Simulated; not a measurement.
# Pd(111) / 1 layer Pt(111) / Pd(111): conductance against the plane-wave cutoff

Aim: how far does the plane-wave cutoff move the conductance of Pd(111) / 1 layer Pt(111) / Pd(111), and what does each rung cost?

Calculated with an electronic-structure code; plane-wave DFT, PBE, PAW files; ballistic transport by layer matching (Landauer), zero bias.

This is a report of a sequence of runs, with most program output left out.

## Step 1: The structure

The cell holds 9 atoms: 8 Pd and 1 Pt. Cell: a = 2.751 Å, b = 2.751 Å, c = 20.268 Å, α = 90.0°, β = 90.0°, γ = 120.0°. It derives from Pd and Pt. Regions: lead, 8 atoms (8 Pd); films, 1 atom (1 Pt). The structure is stacked along c, and the current runs across the ab planes.

As a file:

```cif
data_structure
_symmetry_space_group_name_H-M 'P 1'
_symmetry_Int_Tables_number 1
_cell_length_a 2.7505
_cell_length_b 2.7505
_cell_length_c 20.2679
_cell_angle_alpha 90.000
_cell_angle_beta 90.000
_cell_angle_gamma 120.000
_cell_volume 132.79
loop_
_atom_site_label
_atom_site_type_symbol
_atom_site_fract_x
_atom_site_fract_y
_atom_site_fract_z
_atom_site_occupancy
Pd1 Pd 0.00000 0.00000 0.05540 1
Pd2 Pd 0.33333 0.66667 0.16621 1
Pd3 Pd 0.66667 0.33333 0.27701 1
Pd4 Pd 0.00000 0.00000 0.38782 1
Pt5 Pt 0.33333 0.66667 0.50000 1
Pd6 Pd 0.66667 0.33333 0.61218 1
Pd7 Pd 0.00000 0.00000 0.72299 1
Pd8 Pd 0.33333 0.66667 0.83379 1
Pd9 Pd 0.66667 0.33333 0.94460 1
```

## Step 2: Rung 1

This rung of a ladder sets the plane-wave cutoff to 150 eV, coarser than advised. Energies from -0.27 to 0.27 eV in steps of 0.036 eV cover the slope of the Fermi function at 300 K, so the program can form a conductance.

The input, input.yaml:

```yaml
crystal:
  lattice:
    - [2.7505039575, 0.0, 0.0]
    - [-1.3752519787, 2.3820063004, 0.0]
    - [0.0, 0.0, 20.2678765369]
  atoms:
    - { symbol: Pd, position: [0.0, 0.0, 0.0554023771] }
    - { symbol: Pd, position: [0.3333333333, 0.6666666667, 0.1662071312] }
    - { symbol: Pd, position: [0.6666666667, 0.3333333333, 0.2770118854] }
    - { symbol: Pd, position: [0.0, 0.0, 0.3878166396] }
    - { symbol: Pt, position: [0.3333333333, 0.6666666667, 0.5] }
    - { symbol: Pd, position: [0.6666666667, 0.3333333333, 0.6121833604] }
    - { symbol: Pd, position: [0.0, 0.0, 0.7229881146] }
    - { symbol: Pd, position: [0.3333333333, 0.6666666667, 0.8337928688] }
    - { symbol: Pd, position: [0.6666666667, 0.3333333333, 0.9445976229] }
kpoints:
  mp_grid: { grid: [13, 13, 2] }
hamiltonian:
  xc: pbe
scf:
  occupations: { method: fermi_dirac, width: 0.1 }
output:
  transmission:
    leads: [[0, 1]]
    kmesh: [20, 20]
    e_range: [-0.27, 0.27]
    de: 0.036
basis:
  ecutwfc: 150
```

Launch:

```
> dft run input.yaml --threads 4 --pin off --max-ram 8192MiB --backend cpu --events-out ev --progress --plain --runs-dir out
```

Elapsed: 13 s, on 4 threads of AMD EPYC 9R14 (Zen 4), shared host; peak memory 1.2 GiB.

The run finished; it serves as a test, and its numbers are not taken as the result.

## Step 3: Rung 2

This rung of a ladder sets the plane-wave cutoff to 200 eV, coarser than advised.

Changes to input.yaml since step 2:

```diff
@@ -28,2 +28,2 @@
 basis:
-  ecutwfc: 150
+  ecutwfc: 200
```

It took 20 s on 4 threads; peak memory 1.5 GiB; 73 s of CPU time.

The run finished; it serves as a test, and its numbers are not taken as the result.

## Step 4: Rung 3

This rung of a ladder sets the plane-wave cutoff to 250 eV, coarser than advised.

Changes to input.yaml since step 3:

```diff
@@ -28,2 +28,2 @@
 basis:
-  ecutwfc: 200
+  ecutwfc: 250
```

The job ended after 8.1 s (4 threads; peak memory 0.61 GiB; 27 s of CPU time).

The run finished; it serves as a test, and its numbers are not taken as the result.

## Step 5: Rung 4

This rung of a ladder sets the plane-wave cutoff to 300 eV, coarser than advised.

Changes to input.yaml since step 4:

```diff
@@ -28,2 +28,2 @@
 basis:
-  ecutwfc: 250
+  ecutwfc: 300
```

Run time: 13 s. Hardware: 4 threads; peak memory 0.66 GiB.

The run finished; it serves as a test, and its numbers are not taken as the result.

## Step 6: Rung 5

This rung of a ladder sets the plane-wave cutoff to 360 eV, coarser than advised.

Changes to input.yaml since step 5:

```diff
@@ -28,2 +28,2 @@
 basis:
-  ecutwfc: 300
+  ecutwfc: 360
```

Elapsed: 17 s, on 4 threads; peak memory 0.74 GiB.

The run finished; it serves as a test, and its numbers are not taken as the result.

## Step 7: Rung 6

This rung of a ladder sets the plane-wave cutoff to 420 eV.

Changes to input.yaml since step 6:

```diff
@@ -28,2 +28,2 @@
 basis:
-  ecutwfc: 360
+  ecutwfc: 420
```

Run time: 24 s. Hardware: 4 threads; peak memory 0.84 GiB; 81 s of CPU time.

This step gave:

```
free energy                                                                : -68306.0594 eV
energy at zero smearing                                                    : -68305.7908 eV
Fermi energy                                                               : 20.32 eV
cell area                                                                  : 6.552 Å²
step of the lead's potential                                               : 1 meV
ballistic conductance of the lead                                          : 1.57e15 S/m²
estimated errors of the lead's conductance                                 : 0, 5, 15.2 % (band edges, k-mesh, distance from neutral)
lead conductance per cell                                                  : 1.324 G₀
conductance of the junction                                                : 1.33e15 S/m²
junction conductance per cell                                              : 1.125 G₀
estimated errors of the junction's conductance                             : 0.8, 0.8, 4.5, 1, 17 % (energy step, band edges, k-mesh, leads' steps, distance from neutral)
area resistance that the stack adds (contact term taken off, spin by spin) : 0.1127 fΩ m²
```

Per spin. Transmission, zone mean against energy, zero at the Fermi level:

| energy (eV) | transmission, zone mean |
| --- | --- |
| -0.270 | 1.77 |
| -0.234 | 1.82 |
| -0.198 | 1.81 |
| -0.162 | 1.86 |
| -0.126 | 1.74 |
| -0.090 | 1.48 |
| -0.054 | 1.35 |
| -0.018 | 1.16 |
| 0.018 | 1.10 |
| 0.054 | 0.872 |
| 0.090 | 0.791 |
| 0.126 | 0.735 |
| 0.162 | 0.706 |
| 0.198 | 0.612 |
| 0.234 | 0.538 |
| 0.270 | 0.464 |

The lead's potential steps by 1 meV from period to period, small in itself. The program estimates the junction's conductance to 4.5 % from the k-mesh, 17 % from the leads' distance from neutral and 1 % from their steps.

## Step 8: Rung 7

This rung of a ladder sets the plane-wave cutoff to 500 eV.

Changes to input.yaml since step 7:

```diff
@@ -28,2 +28,2 @@
 basis:
-  ecutwfc: 420
+  ecutwfc: 500
```

Elapsed: 28 s, on 4 threads; peak memory 0.97 GiB; 99 s of CPU time.

This step gave:

```
free energy                                                                : -68306.0795 eV
energy at zero smearing                                                    : -68305.8109 eV
lead conductance per cell                                                  : 1.325 G₀
junction conductance per cell                                              : 1.127 G₀
estimated errors of the junction's conductance                             : 1.1, 0.5, 4.4, 9.7, 16.9 % (energy step, band edges, k-mesh, leads' steps, distance from neutral)
area resistance that the stack adds (contact term taken off, spin by spin) : 0.1123 fΩ m²
```

The conductance of the junction is 1.3e15 S/m², 0.13 % over the 1.3e15 S/m² of the last finished run, within the error estimates, leads' steps apart, of 17 and 17 %.

## Step 9: Rung 8

This rung of a ladder sets the plane-wave cutoff to 600 eV.

Changes to input.yaml since step 8:

```diff
@@ -28,2 +28,2 @@
 basis:
-  ecutwfc: 500
+  ecutwfc: 600
```

Elapsed: 39 s, on 4 threads; peak memory 1.1 GiB; 2.3 min of CPU time.

This step gave:

```
free energy                                                                : -68306.0836 eV
energy at zero smearing                                                    : -68305.8150 eV
estimated errors of the lead's conductance                                 : 0, 5, 15.1 % (band edges, k-mesh, distance from neutral)
lead conductance per cell                                                  : 1.326 G₀
estimated errors of the junction's conductance                             : 1, 1.6, 4.4, 1, 16.9 % (energy step, band edges, k-mesh, leads' steps, distance from neutral)
area resistance that the stack adds (contact term taken off, spin by spin) : 0.1122 fΩ m²
```

Per spin. Transmission, zone mean against energy, zero at the Fermi level:

| energy (eV) | transmission, zone mean |
| --- | --- |
| -0.270 | 1.77 |
| -0.234 | 1.82 |
| -0.198 | 1.82 |
| -0.162 | 1.87 |
| -0.126 | 1.74 |
| -0.090 | 1.48 |
| -0.054 | 1.35 |
| -0.018 | 1.16 |
| 0.018 | 1.10 |
| 0.054 | 0.879 |
| 0.090 | 0.791 |
| 0.126 | 0.735 |
| 0.162 | 0.707 |
| 0.198 | 0.615 |
| 0.234 | 0.538 |
| 0.270 | 0.464 |

The conductance of the junction is 1.3e15 S/m², 0.038 % over the 1.3e15 S/m² of the last finished run, within the error estimates, leads' steps apart, of 17 and 17 %.

## Step 10: All levels side by side

Times are for 4 threads of AMD EPYC 9R14 (Zen 4), shared host. Results by setting:

| no. | rung (eV) | conductance of the junction (S/m²) | area resistance that the stack adds (contact term taken off, spin by spin) (fΩ m²) | time | memory (GiB) |
| --- | --- | --- | --- | --- | --- |
| 1 | 420 | 1.33e15 | 0.1127 | 24 s | 0.84 |
| 2 | 500 | 1.33e15 | 0.1123 | 28 s | 0.97 |
| 3 | 600 | 1.33e15 | 0.1122 | 39 s | 1.1 |

The runs together. Transmission, zone mean against energy, zero at the Fermi level:

| energy (eV) | 420 | 500 | 600 |
| --- | --- | --- | --- |
| -0.270 | 1.77 | 1.77 | 1.77 |
| -0.234 | 1.82 | 1.82 | 1.82 |
| -0.198 | 1.81 | 1.81 | 1.82 |
| -0.162 | 1.86 | 1.86 | 1.87 |
| -0.126 | 1.74 | 1.74 | 1.74 |
| -0.090 | 1.48 | 1.48 | 1.48 |
| -0.054 | 1.35 | 1.35 | 1.35 |
| -0.018 | 1.16 | 1.16 | 1.16 |
| 0.018 | 1.10 | 1.10 | 1.10 |
| 0.054 | 0.872 | 0.876 | 0.879 |
| 0.090 | 0.791 | 0.791 | 0.791 |
| 0.126 | 0.735 | 0.735 | 0.735 |
| 0.162 | 0.706 | 0.707 | 0.707 |
| 0.198 | 0.612 | 0.614 | 0.615 |
| 0.234 | 0.538 | 0.538 | 0.538 |
| 0.270 | 0.464 | 0.464 | 0.464 |

## Step 11: What came out

```
conductance, plane-wave cutoff 420 : 1.331×10¹⁵ S/m²
conductance, plane-wave cutoff 500 : 1.333×10¹⁵ S/m²
conductance, plane-wave cutoff 600 : 1.333×10¹⁵ S/m²
```

What this shows: Over the ladder the conductance spans 176 %. Distance from the last rung (600, 39 s): 150: 54 % in 13 s; 200: 64 % in 20 s; 250: 46 % in 8.1 s; 300: 7.9 % in 13 s; 360: 0.30 % in 17 s; 420: 0.17 % in 24 s; 500: 0.038 % in 28 s. From 360 on, every rung lies within 2 % of the last, at 45 % of its time. That rung is coarser than advised, so other results of it aren't to be trusted. The area resistance, a difference of two terms and so more sensitive, spans 0.112 to 0.113 fΩ m² over the rungs at advised settings. The last rung is a reference, not a proven limit, and errors from the settings that all rungs share don't show in this ladder. Spin-orbit coupling is left out, which matters for Pt. Among the rungs at advised settings, the program's error estimate for the conductance, leads' steps apart, is near 17 %. Pt(111) is compressed by 0.82 % in plane to fit Pd(111).

[Logs are printed without paths, hosts, clocks, repeated set-up lines and the standing remarks that a program may print on its own settings, such as how far it seeks lower states.]

[Hosts, paths, dates, database ids (printed as entryN), source tags and the programs' standing remarks are cut or masked in the printed files.]
